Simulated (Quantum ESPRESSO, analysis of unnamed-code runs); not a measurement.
Records of electronic-structure calculations.

## Si (Fd-3m):O_Si (A centre) (−1), modes by finite differences (Quantum ESPRESSO)

The cell holds 64 atoms: 63 Si and 1 O. Cell: a = 10.939 Å, b = 10.939 Å, c = 10.939 Å, α = 90.0°, β = 90.0°, γ = 90.0°. It derives from Si. Nearest the centre at fractional (0.500, 0.500, 0.500): O57 at 0.98 Å, Si61 at 2.18 Å, Si23 at 2.18 Å, Si38 at 2.44 Å, Si16 at 2.46 Å, Si59 at 3.65 Å, Si19 at 3.66 Å, Si51 at 3.85 Å. The cell carries charge −1.

```
method               : Quantum ESPRESSO plane-wave DFT, PBE, JTH 2.0 PBE potentials; relaxation of all atoms of a defect supercell at fixed charge in a uniform background (and 2 further levels or steps)
program              : Quantum ESPRESSO 7.5 and analysis of the unnamed code runs 0.2.0
settings of one run  : cutoff 489.805 eV, 138 bands, potential files O: O.GGA_PBE-JTH.UPF, Si: Si.GGA_PBE-JTH.UPF, valence O: 6.0, Si: 4.0 e, potential kinds O: paw, Si: paw
cost                 : 31 runs, 83 min in all on 4 MPI ranks of Arm Neoverse V1, shared host (the runs of this entry)
notes                : The cell carries charge −1 in a uniform background. The program’s warnings: negative rho. Limits: harmonic modes at zero temperature, one cell at the zone centre, and PBE’s own bond lengths, which move frequencies by a few per cent; hydrogen in a bridge or a short hydrogen bond is strongly anharmonic, and modes on the outer displaced atoms depend on the cut.
atoms displaced      : 5
highest modes        : 793, 500, 383, 377 cm⁻¹
highest mode lies on : O57, share 0.77
```

The highest mode lies at 793 cm⁻¹, with a share of 0.77 on O57. In the relaxed cell the nearest neighbours of O57 are Si61 at 1.70 Å, Si23 at 1.70 Å and Si38 at 3.13 Å.

[Logs are printed without paths, hosts, clocks, repeated set-up lines and the standing remarks that a program may print on its own settings, such as how far it seeks lower states.]

[Hosts, paths, dates, database ids (printed as entryN), source tags and the programs' standing remarks are cut or masked in the printed files.]
